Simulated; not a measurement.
# Simulated STM of Ag(111)-(√3×√3)R30°-Li, fcc site

What would an STM show on Ag(111)-(√3×√3)R30°-Li, fcc site at several biases?

Method: plane-wave DFT, PBEsol, built-in PAW, in the first sound run; inputs show where later runs differ.

**1. Starting point**

The cell holds 13 atoms: 12 Ag and 1 Li. Its edges and angles: a = 5.009 Å, b = 5.009 Å, c = 26.312 Å, α = 90.0°, β = 90.0°, γ = 60.0°. Vacuum lies along c.

**2. Relaxation**

The structure is relaxed first, because levels and dipoles at a surface follow the positions of the outer atoms.

input.yaml

```yaml
crystal:
  lattice:
    - [5.009206524, 0.0, 0.0]
    - [2.504603262, 4.3381001026, 0.0]
    - [0.0, 0.0, 26.3118668165]
  atoms:
    - { symbol: Ag, position: [0.0, 0.0, 0.3230481539] }
    - { symbol: Ag, position: [0.33333333, 0.33333333, 0.3230481539] }
    - { symbol: Ag, position: [0.66666667, 0.66666667, 0.3230481539] }
    - { symbol: Ag, position: [0.0, 0.66666667, 0.4127933102] }
    - { symbol: Ag, position: [0.33333333, 0.0, 0.4127933102] }
    - { symbol: Ag, position: [0.66666667, 0.33333333, 0.4127933102] }
    - { symbol: Ag, position: [0.0, 0.33333333, 0.5025384665] }
    - { symbol: Ag, position: [0.33333333, 0.66666667, 0.5025384665] }
    - { symbol: Ag, position: [0.66666667, 0.0, 0.5025384665] }
    - { symbol: Ag, position: [0.0, 0.0, 0.5922836229] }
    - { symbol: Ag, position: [0.33333333, 0.33333333, 0.5922836229] }
    - { symbol: Ag, position: [0.66666667, 0.66666667, 0.5922836229] }
    - { symbol: Li, position: [0.3333333333, 1.0, 0.6769518461] }
kpoints:
  mp_grid: { grid: [7, 7, 1] }
hamiltonian:
  xc: pbesol
scf:
  occupations: { method: fermi_dirac, width: 0.1 }
  convergence: { dr2_threshold: 1.0e-08 }
efield:
  axis: 3
  dipole_correction: true
  ramp_position: 0.97
  ramp_width: 0.06
relax:
  f_tol: 0.015
  max_steps: 90
  constraints: [{ sites: [0, 1, 2, 3, 4, 5] }]
output:
  write_potential: true
  write_density: true
  volumetric_format: npy
```

Run with:

```sh
dft run input.yaml --threads 4 --pin off --max-ram 12288MiB --backend cpu --events-out ev --progress --plain --runs-dir out
```

Numbers of over 12 decimals in the logs are rounded to 6 here.

Log:

```text
Engine: dft, aarch64-unknown-linux-gnu
Pseudopotentials: kind: paw
Pseudopotential: Ag, paw, valence charge 19, recommended cutoff 420 eV (normal), Ag.paw
Pseudopotential: Li, paw, valence charge 3, recommended cutoff 420 eV (normal), Li.paw
Functional definition: PBEsol
  exchange = pbesol_x
  correlation = pbesol_c
Crystal: 13 atoms, lattice volume = 571.768 Å³
Basis set: ecut = 420 eV, 11265 PW (Γ), exchange–correlation on 72×72×360 points (8 copies of the dense FFT grid, shifted against one another)
Bands: 139, of which v1, the nominal top of the filled ones, is band 116 counted from 1 (115 counted from 0)
Symmetry: 6 space group operations
Space group: P31m (ITA 157), of the structure as read, at distance tolerance 8.3e-5 Å
k-points: 8 of 49 (time reversal used)
Non-local potential: Ag, projectors of the file, l = 0: 3, l = 1: 2, l = 2: 2, l = 3: 1
Non-local potential: Li, projectors of the file, l = 0: 3, l = 1: 2, l = 2: 1
PAW form: soft (Blöchl's): semilocal exchange-correlation on the pseudo side does not see the compensation charge
PAW frozen core: Ag, regenerated for the run's functional, and the local potential with it (the file was generated under x = pbe(κ = 0.804, μ = 0.219515), c = pbe(β = 0.066725))
PAW one-centre angular grid: Ag, 590 points (default); XC on 64 Gauss nodes
PAW one-centre angular grid: Li, 110 points (default); XC on 64 Gauss nodes
Initial density: superposition of atomic densities (neutral atoms: chi_scale 0, normalization atom), corrected by the library's trained network
Initial wavefunctions: pseudopotential atomic-orbital guess
Functional: x = pbesol(κ = 0.804, μ = 0.123457), c = pbesol(β = 0.046)
SCF iter   1: F=—  HF=-90467.637401 eV  |F-HF|=—  |Δ(HF+E_count)|=         —  Δρ=5.84e-3  dr2=2.72e-1  ethr=1.77e-3  p=0.326 e·Å  D=1.03e-1 V/Å  ΔV_dip=-2.72 eV  dr2_dipole=5.62e-2  V_vac-E_F(+/−)=1.88/4.60 eV  ⟨swp⟩=7.1  Hψ=4486  notcnv=0  defer=40
efield: sawtooth ramp at fractional position 0.9700 (set: `efield.ramp_position`, or a place that a band, a saddle search or an elastic batch's reference lends), width 0.0600; the density the first Hamiltonian is built on has a dipole p = 0.326 e·Å; the dipole correction subtracts the counter field D = 1.03e-1 V/Å, which shifts the + side's vacuum level by -2.72 eV against the − side's; the planar-averaged density in the ramp window peaks in size at 1.7e-5 e/Å³
preconditioner: auto → LDOS  [metal: Δε(μ)=0.075 eV  Ē_g=8.207 eV  σ=0.100 eV  W_gap=0.18  n_scr=108 (ndim 8)  ℏωp=17.9 eV  f_vac=0.580  D(μ)=5.17/eV (n_scr^D=10)  β→1.0]
SCF iter   2: F=—  HF=-90467.683552 eV  |F-HF|=—  |Δ(HF+E_count)|=   4.62e-2  Δρ=8.51e-3  dr2=3.26e-1  ethr=1.18e-4  p=0.316 e·Å  D=1.00e-1 V/Å  ΔV_dip=-2.63 eV  dr2_dipole=9.93e-4  V_vac-E_F(+/−)=2.03/4.66 eV  ⟨swp⟩=2.0  Hψ=2297  notcnv=0  defer=95
SCF iter   3: F=—  HF=-90467.590578 eV  |F-HF|=—  |Δ(HF+E_count)|=   9.30e-2  Δρ=1.54e-3  dr2=1.21e-2  ethr=1.18e-4  p=0.308 e·Å  D=9.74e-2 V/Å  ΔV_dip=-2.56 eV  dr2_dipole=8.40e-4  V_vac-E_F(+/−)=2.06/4.62 eV  ⟨swp⟩=2.2  Hψ=1905  notcnv=0  defer=95
SCF iter   4: F=—  HF=-90467.587502 eV  |F-HF|=—  |Δ(HF+E_count)|=   3.08e-3  Δρ=2.02e-4  dr2=4.12e-4  ethr=5.25e-6  p=0.305 e·Å  D=9.65e-2 V/Å  ΔV_dip=-2.54 eV  dr2_dipole=1.75e-4  V_vac-E_F(+/−)=2.08/4.62 eV  ⟨swp⟩=2.8  Hψ=1841  notcnv=0  defer=83
SCF iter   5: F=—  HF=-90467.587468 eV  |F-HF|=—  |Δ(HF+E_count)|=   3.39e-5  Δρ=8.37e-5  dr2=4.87e-5  ethr=1.78e-7  p=0.303 e·Å  D=9.60e-2 V/Å  ΔV_dip=-2.53 eV  dr2_dipole=1.26e-5  V_vac-E_F(+/−)=2.09/4.61 eV  ⟨swp⟩=2.0  Hψ=1709  notcnv=0  defer=83
SCF iter   6: F=—  HF=-90467.587433 eV  |F-HF|=—  |Δ(HF+E_count)|=   3.49e-5  Δρ=2.46e-5  dr2=4.17e-6  ethr=2.11e-8  p=0.302 e·Å  D=9.57e-2 V/Å  ΔV_dip=-2.52 eV  dr2_dipole=6.62e-7  V_vac-E_F(+/−)=2.09/4.61 eV  ⟨swp⟩=2.1  Hψ=1561  notcnv=0  defer=83
SCF iter   7: F=—  HF=-90467.587241 eV  |F-HF|=—  |Δ(HF+E_count)|=   1.93e-4  Δρ=8.07e-6  dr2=6.32e-7  ethr=1.80e-9  p=0.302 e·Å  D=9.56e-2 V/Å  ΔV_dip=-2.51 eV  dr2_dipole=1.69e-7  V_vac-E_F(+/−)=2.09/4.61 eV  ⟨swp⟩=3.1  Hψ=2345  notcnv=0  defer=83
SCF iter   8: F=—  HF=-90467.587241 eV  |F-HF|=—  |Δ(HF+E_count)|=   5.59e-7  Δρ=2.68e-6  dr2=9.56e-8  ethr=2.74e-10  p=0.302 e·Å  D=9.55e-2 V/Å  ΔV_dip=-2.51 eV  dr2_dipole=8.16e-11  V_vac-E_F(+/−)=2.09/4.61 eV  ⟨swp⟩=2.6  Hψ=1579  notcnv=0  defer=83
SCF iter   9: F=—  HF=-90467.587241 eV  |F-HF|=—  |Δ(HF+E_count)|=   4.78e-8  Δρ=1.25e-6  dr2=1.15e-8  ethr=4.14e-11  p=0.302 e·Å  D=9.55e-2 V/Å  ΔV_dip=-2.51 eV  dr2_dipole=1.09e-10  V_vac-E_F(+/−)=2.09/4.61 eV  ⟨swp⟩=2.6  Hψ=1564  notcnv=0  defer=83
SCF iter  10: F=-90467.587241 eV  HF=-90467.587241 eV  |F-HF|=9.90e-10  |Δ(HF+E_count)|=   3.90e-9  Δρ=4.60e-7  dr2=2.86e-9  ethr=4.33e-12  p=0.302 e·Å  D=9.55e-2 V/Å  ΔV_dip=-2.51 eV  dr2_dipole=8.31e-13  V_vac-E_F(+/−)=2.09/4.61 eV  ⟨swp⟩=8.0  Hψ=6445  notcnv=0
SCF 1 converged in 10 iterations: F = -90467.587241 eV  dr2 = 2.86e-9
  greatest PAW one-centre occupation: 1.001 electrons in one spin orbital (limit 2), on the Ag atom at site 11 (counted from 0), in its partial waves of l = 0
relax step   1: F+E_penalty+E_count = -90467.58724116 eV  Δ(F+E_penalty+E_count) = +0.000e0 eV  max|allowed force component| = 4.662e-1 eV/Å  Δτ_max = 0.0000 Å  (10 SCF iters, accepted)
Initial density: handed on by an earlier stage of this run
Initial wavefunctions: those handed on with the density
iter 1 solved again at ethr=1.10e-5 eV; its pass at ethr=3.10e-3 eV (dr2=2.54e-2 eV) is discarded
SCF iter   1: F=—  HF=-90467.656727 eV  |F-HF|=—  |Δ(HF+E_count)|=         —  Δρ=1.86e-3  dr2=3.51e-2  ethr=1.10e-5  p=0.302 e·Å  D=9.55e-2 V/Å  ΔV_dip=-2.51 eV  dr2_dipole=2.10e-3  V_vac-E_F(+/−)=2.10/4.61 eV  ⟨swp⟩=2.0  Hψ=3642  notcnv=0  defer=81
efield: sawtooth ramp at fractional position 0.9700 (set: `efield.ramp_position`, or a place that a band, a saddle search or an elastic batch's reference lends), width 0.0600; the density the first Hamiltonian is built on has a dipole p = 0.302 e·Å; the dipole correction subtracts the counter field D = 9.55e-2 V/Å, which shifts the + side's vacuum level by -2.51 eV against the − side's; the planar-averaged density in the ramp window peaks in size at 1.5e-6 e/Å³
eigensolver tolerance schedule calibrated: the retry pair's looser diagonalisation under-reported the residual by θ = 0.28 (0.11/decade); ethr = c·dr2/N_el runs at the constant in force after the calibration composes with the one it found (an armed cap, an earlier calibration), c = 7.8e-2
[...]
SCF iter  10: F=-90467.663307 eV  HF=-90467.663306 eV  |F-HF|=1.31e-9  |Δ(HF+E_count)|=   2.17e-8  Δρ=5.79e-7  dr2=2.43e-9  ethr=4.33e-12  p=0.290 e·Å  D=9.17e-2 V/Å  ΔV_dip=-2.41 eV  dr2_dipole=3.73e-10  V_vac-E_F(+/−)=2.16/4.58 eV  ⟨swp⟩=8.5  Hψ=6459  notcnv=0
SCF 3 converged in 10 iterations: F = -90467.663307 eV  dr2 = 2.43e-9
relax step   3: F+E_penalty+E_count = -90467.66330650 eV  Δ(F+E_penalty+E_count) = -1.110e-2 eV  max|allowed force component| = 3.599e-2 eV/Å  Δτ_max = 0.1420 Å  (10 SCF iters, accepted)
SCF iter   1: F=—  HF=-90467.664582 eV  |F-HF|=—  |Δ(HF+E_count)|=         —  Δρ=3.98e-4  dr2=1.05e-3  ethr=4.57e-6  p=0.290 e·Å  D=9.17e-2 V/Å  ΔV_dip=-2.41 eV  dr2_dipole=2.40e-5  V_vac-E_F(+/−)=2.16/4.58 eV  ⟨swp⟩=3.0  Hψ=2014  notcnv=0  defer=84
efield: sawtooth ramp at fractional position 0.9700 (set: `efield.ramp_position`, or a place that a band, a saddle search or an elastic batch's reference lends), width 0.0600; the density the first Hamiltonian is built on has a dipole p = 0.290 e·Å; the dipole correction subtracts the counter field D = 9.17e-2 V/Å, which shifts the + side's vacuum level by -2.41 eV against the − side's; the planar-averaged density in the ramp window peaks in size at 8.9e-7 e/Å³
preconditioner: auto → LDOS  [metal: Δε(μ)=0.093 eV  Ē_g=8.479 eV  σ=0.100 eV  W_gap=0.23  n_scr=108 (ndim 8)  ℏωp=17.9 eV  f_vac=0.586  D(μ)=5.23/eV (n_scr^D=10)  β→1.0]
SCF iter   2: F=—  HF=-90467.664573 eV  |F-HF|=—  |Δ(HF+E_count)|=   9.30e-6  Δρ=3.29e-4  dr2=1.71e-3  ethr=4.53e-7  p=0.290 e·Å  D=9.16e-2 V/Å  ΔV_dip=-2.41 eV  dr2_dipole=2.96e-4  V_vac-E_F(+/−)=2.17/4.58 eV  ⟨swp⟩=2.1  Hψ=1996  notcnv=0  defer=84
SCF iter   3: F=—  HF=-90467.664315 eV  |F-HF|=—  |Δ(HF+E_count)|=   2.58e-4  Δρ=5.58e-5  dr2=6.86e-5  ethr=4.53e-7  p=0.290 e·Å  D=9.17e-2 V/Å  ΔV_dip=-2.41 eV  dr2_dipole=1.65e-5  V_vac-E_F(+/−)=2.17/4.58 eV  ⟨swp⟩=2.0  Hψ=1688  notcnv=0  defer=84
SCF iter   4: F=—  HF=-90467.664366 eV  |F-HF|=—  |Δ(HF+E_count)|=   5.12e-5  Δρ=8.98e-5  dr2=4.32e-5  ethr=2.97e-8  p=0.290 e·Å  D=9.18e-2 V/Å  ΔV_dip=-2.42 eV  dr2_dipole=2.90e-7  V_vac-E_F(+/−)=2.16/4.58 eV  ⟨swp⟩=2.8  Hψ=1922  notcnv=0  defer=84
SCF iter   5: F=—  HF=-90467.664347 eV  |F-HF|=—  |Δ(HF+E_count)|=   1.88e-5  Δρ=1.65e-5  dr2=2.20e-6  ethr=1.87e-8  p=0.290 e·Å  D=9.19e-2 V/Å  ΔV_dip=-2.42 eV  dr2_dipole=4.94e-9  V_vac-E_F(+/−)=2.16/4.58 eV  ⟨swp⟩=2.1  Hψ=1905  notcnv=0  defer=84
SCF iter   6: F=—  HF=-90467.664052 eV  |F-HF|=—  |Δ(HF+E_count)|=   2.95e-4  Δρ=3.11e-6  dr2=3.11e-7  ethr=9.51e-10  p=0.290 e·Å  D=9.19e-2 V/Å  ΔV_dip=-2.42 eV  dr2_dipole=4.44e-8  V_vac-E_F(+/−)=2.16/4.58 eV  ⟨swp⟩=2.5  Hψ=1715  notcnv=0  defer=84
SCF iter   7: F=—  HF=-90467.664052 eV  |F-HF|=—  |Δ(HF+E_count)|=   1.52e-7  Δρ=2.59e-6  dr2=8.63e-8  ethr=1.35e-10  p=0.291 e·Å  D=9.20e-2 V/Å  ΔV_dip=-2.42 eV  dr2_dipole=1.54e-8  V_vac-E_F(+/−)=2.16/4.58 eV  ⟨swp⟩=2.6  Hψ=1705  notcnv=0  defer=84
SCF iter   8: F=-90467.664052 eV  HF=-90467.664052 eV  |F-HF|=2.66e-9  |Δ(HF+E_count)|=   9.65e-9  Δρ=8.91e-7  dr2=7.00e-9  ethr=4.33e-12  p=0.291 e·Å  D=9.20e-2 V/Å  ΔV_dip=-2.42 eV  dr2_dipole=2.57e-9  V_vac-E_F(+/−)=2.16/4.58 eV  ⟨swp⟩=6.9  Hψ=7049  notcnv=0
SCF 4 converged in 8 iterations: F = -90467.664052 eV  dr2 = 7.00e-9
relax step   4: F+E_penalty+E_count = -90467.66405209 eV  Δ(F+E_penalty+E_count) = -7.456e-4 eV  max|allowed force component| = 2.651e-3 eV/Å  Δτ_max = 0.0235 Å  (8 SCF iters, accepted)
NSCF: frozen V_eff on 8 k-points
the band table was solved once a step of the walk had ended and its energy, with any forces and stress, was formed, with the checks that follow a solve (5444 applications of the Hamiltonian). They found nothing against the state; the energy, forces and stress were not computed again (output.eigenvalues in the input reference)
WARN: The output density's exchange-correlation potential varies sharply where the density is thin. Do not read a vacuum level from v_tot or v_xc, or from such a field of the output density. On a cell that repeats whose density bears no net charge and no dipole along the vacuum's axis use v_es (v_loc + v_h of the components); under efield.dipole_correction with no amplitude use v_es + v_field, which holds any externa [...]
SCF converged after 8 iterations
Free energy (F): -90467.664052 eV
Harris-Foulkes:  -90467.664052 eV  (|F-HF|=2.66e-9)
Internal energy: -90467.501913 eV  (E = F + TS)
E sigma→0 (E₀):  -90467.582982 eV
Entropy (-TS):   -0.162140 eV (-12.472 meV/atom)
Fermi energy:    4.195460 eV
Dipole field:    D = 0.092063 V/Å  (p = 0.290899 e·Å, saw-weighted, corrected)
Work function:   Φ+ = 2.1556 eV   Φ− = 4.5779 eV
Levels:          The Fermi level and band energies are counted from a zero that moves with the ramp; work functions are not
--- Per-component energies (eV) ---
  E_band       = -5867.734463
  E_kinetic    = 6345.783963
  E_local      = -433956.951862  (includes V_loc(G=0)·N_el)
  E_nonlocal   = 958.241597
  E_hartree    = 214265.298821
  E_xc         = -2209.611488
  E_vxc        = -2819.115820  (∫ρ·V_xc dr)
  E_paw        = -46035.706849  (= ΣΔE_a)
  E_vpaw       = -4949.126942  (= ΣTr[D̂ρ^β])
  E_aug_tail   = 0.003635  (compensation charges beyond the density's cutoff)
  E_efield     = 0.013390  (sawtooth field / dipole correction)
  E_vefield    = 22.865915  (∫n·V_field dr)
  E_ewald      = 170161.554011
  E_core_change = 3.872869  (= ΣΔE_core)
  E_smearing   = -0.162140  (= −TS)
  E_closure    = 0.000000  (closes the sum)
  Σ components = -90467.664052   (vs F -90467.664052, Δ=0.00e0)
--- Forces (eV/Å), atoms counted from 1 ---
  atom   1  Ag     0.00376875     0.00000000     0.17501417
  atom   2  Ag    -0.00188437    -0.00326383     0.17501417
  atom   3  Ag    -0.00188437     0.00326383     0.17501417
  atom   4  Ag    -0.00000000    -0.00000000    -0.16808351
  atom   5  Ag     0.00000000     0.00000000    -0.19413468
  atom   6  Ag    -0.00000000     0.00000000    -0.16808351
  atom   7  Ag     0.00035068    -0.00060740     0.00248302
  atom   8  Ag     0.00035068     0.00060740     0.00248302
  atom   9  Ag    -0.00070136     0.00000000     0.00248302
  atom  10  Ag    -0.00265110    -0.00000000    -0.00152434
  atom  11  Ag     0.00132555     0.00229592    -0.00152434
  atom  12  Ag     0.00132555    -0.00229592    -0.00152434
  atom  13  Li    -0.00000000     0.00000000     0.00239059
  max |Σ_I F_I| component: 7.44e-6 eV/Å
--- Band table (eV; the first three rows and the last of 8) ---
  k-point 0: bands = [... 112 lower, 2.5771, 4.0380, 5.2387, 6.6585, 7.3628, 7.3628, 7.5534, 7.5534, ... 19 higher]
  k-point 1: bands = [... 112 lower, 2.9076, 4.3820, 5.2676, 5.4484, 6.0615, 6.2732, 6.5080, 6.8268, ... 19 higher]
  k-point 2: bands = [... 112 lower, 3.3280, 3.6183, 4.0140, 5.0871, 5.1475, 5.3343, 5.6127, 6.0435, ... 19 higher]
  k-point 7: bands = [... 112 lower, 1.7909, 2.4050, 2.4422, 2.9271, 3.9378, 3.9755, 4.9684, 5.9522, ... 19 higher]
--- Relaxed structure (4 steps of the walk, 4 accepted, 0 SCFs on fresh bases) ---
  F+E_penalty+E_count = -90467.66405209 eV   max|allowed force component| = 2.651e-3 eV/Å
  atoms:
    - { symbol: Ag, position: [1.6666666309170168e-9, 0.0, 0.323048] }
    - { symbol: Ag, position: [0.333333, 0.333333, 0.323048] }
    - { symbol: Ag, position: [0.666667, 0.666667, 0.323048] }
    - { symbol: Ag, position: [-5.551115123125783e-17, 0.666667, 0.412793] }
    - { symbol: Ag, position: [0.333333, 0.0, 0.412793] }
    - { symbol: Ag, position: [0.666667, 0.333333, 0.412793] }
    - { symbol: Ag, position: [0.000607634, 0.332726, 0.500597] }
    - { symbol: Ag, position: [0.333333, 0.667274, 0.500597] }
    - { symbol: Ag, position: [0.666059, 0, 0.500597] }
    - { symbol: Ag, position: [-0.0062126, 0, 0.589463] }
    - { symbol: Ag, position: [0.333333, 0.339546, 0.589463] }
    - { symbol: Ag, position: [0.672879, 0.660454, 0.589463] }
    - { symbol: Li, position: [0.333333, 1.0, 0.665042] }
```

Wall time 60 s (4 threads of Arm Neoverse V2, shared host); peak memory 1.9 GiB.

The steps of the relaxation:

```tsv
step	energy less that of the first step (eV)	largest force component (eV/Å)
1	0.0000	0.4662
2	-0.0650	0.1518
3	-0.0761	0.0360
4	-0.0768	0.0027
```

The run keeps the 6 symmetry operations that it works with, so distortions that break them were not tested.

The atoms that moved most (Å):

```tsv
atom	dx	dy	dz	length
Li13	0.000	0.000	-0.313	0.313
Ag11	0.016	0.027	-0.074	0.080
Ag12	0.016	-0.027	-0.074	0.080
Ag10	-0.031	0.000	-0.074	0.080
Ag9	-0.003	0.000	-0.051	0.051
Ag7	0.002	-0.003	-0.051	0.051
Ag8	0.002	0.003	-0.051	0.051
```

Numbers from this step:

| Quantity | Value |
| --- | --- |
| energy at zero smearing | -90467.5830 eV |
| work function, upper face | 2.156 eV |
| work function, lower face | 4.578 eV |
| dipole along the normal | 0.2909 e·Å |
| step between the vacuum levels | -2.422 eV |

The relaxation took 4 steps and lowered the energy by 0.077 eV; the largest force on the free atoms ends at 0.0027 eV/Å.

The work function of the upper face is 2.16 eV.

(Part 1 of 3 ends here.)

[Logs are printed without paths, hosts, clocks, repeated set-up lines and the standing remarks that a program may print on its own settings, such as how far it seeks lower states.]

[Hosts, paths, dates, database ids (printed as entryN), source tags and the programs' standing remarks are cut or masked in the printed files.]
